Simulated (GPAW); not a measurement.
Computed results, one entry a study.

As K ELNES/XANES of zinc-blende (AlAs)₁₋ₓ(InAs)ₓ at x = 0.875 from DFT. The cell holds 16 atoms: 1 Al, 8 As and 7 In. Cell: a = 8.497 Å, b = 8.497 Å, c = 8.497 Å, α = 60.0°, β = 60.0°, γ = 60.0°. 16-atom zinc-blende cell, 7 of 8 Al sites taken by In at random, lattice constants typed for the ends and interpolated (Vegard), atoms relaxed. The calculation used X-ray absorption from dipole matrix elements to empty bands, plane-wave PAW PBE (and 2 further levels or steps) in GPAW 26.7.0, with absorber element As, edge K, core hole XCH, cutoff 400 eV, 3×3×3 k-mesh, smearing width 0.1 eV, charge keyword -1 e, hole distance 8.497 Å, k mesh spectrum 4×4×4, empty bands 221, core width tabulated 2.14 eV in one of its runs. The absorber and edge are As K, atom 2 of the ground-state input (counted from 1), the surroundings are 1 Al at 2.49 Å and 3 In at 2.64 Å (distorted tetrahedral) and the highest intensity below 24 eV is 3.2 eV above the zero, height 1.46. It took 6 runs, 19 min in all on 4 MPI ranks of Intel Xeon Platinum 8488C (Sapphire Rapids), shared host (the runs of this entry). The As K edge of atom 2, with 1 Al at 2.49 Å and 3 In at 2.64 Å (distorted tetrahedral), has its highest intensity of the first 24 eV at 3.2 eV above the zero, 1.5 times the mean level of the first 20 eV (Gaussian full width 2.14 eV up to 4 eV, rising linearly to 3.5 eV at 25 eV). The script folds with a Gaussian, whereas the core hole's own line is a Lorentzian, so the onset is too steep and the first peak too high.

[Hosts, paths, dates, database ids (printed as entryN), source tags and the programs' standing remarks are cut or masked in the printed files.]

[Lists of maxima count a maximum above −3 eV only where it reaches 4 % of the highest in the window and stands out from its surroundings by 2 % of it (1.5 % where it reaches 55 %); shoulders and weaker maxima are passed over, and of the rest the first, up to two pre-edge ones and the few strongest are named.]
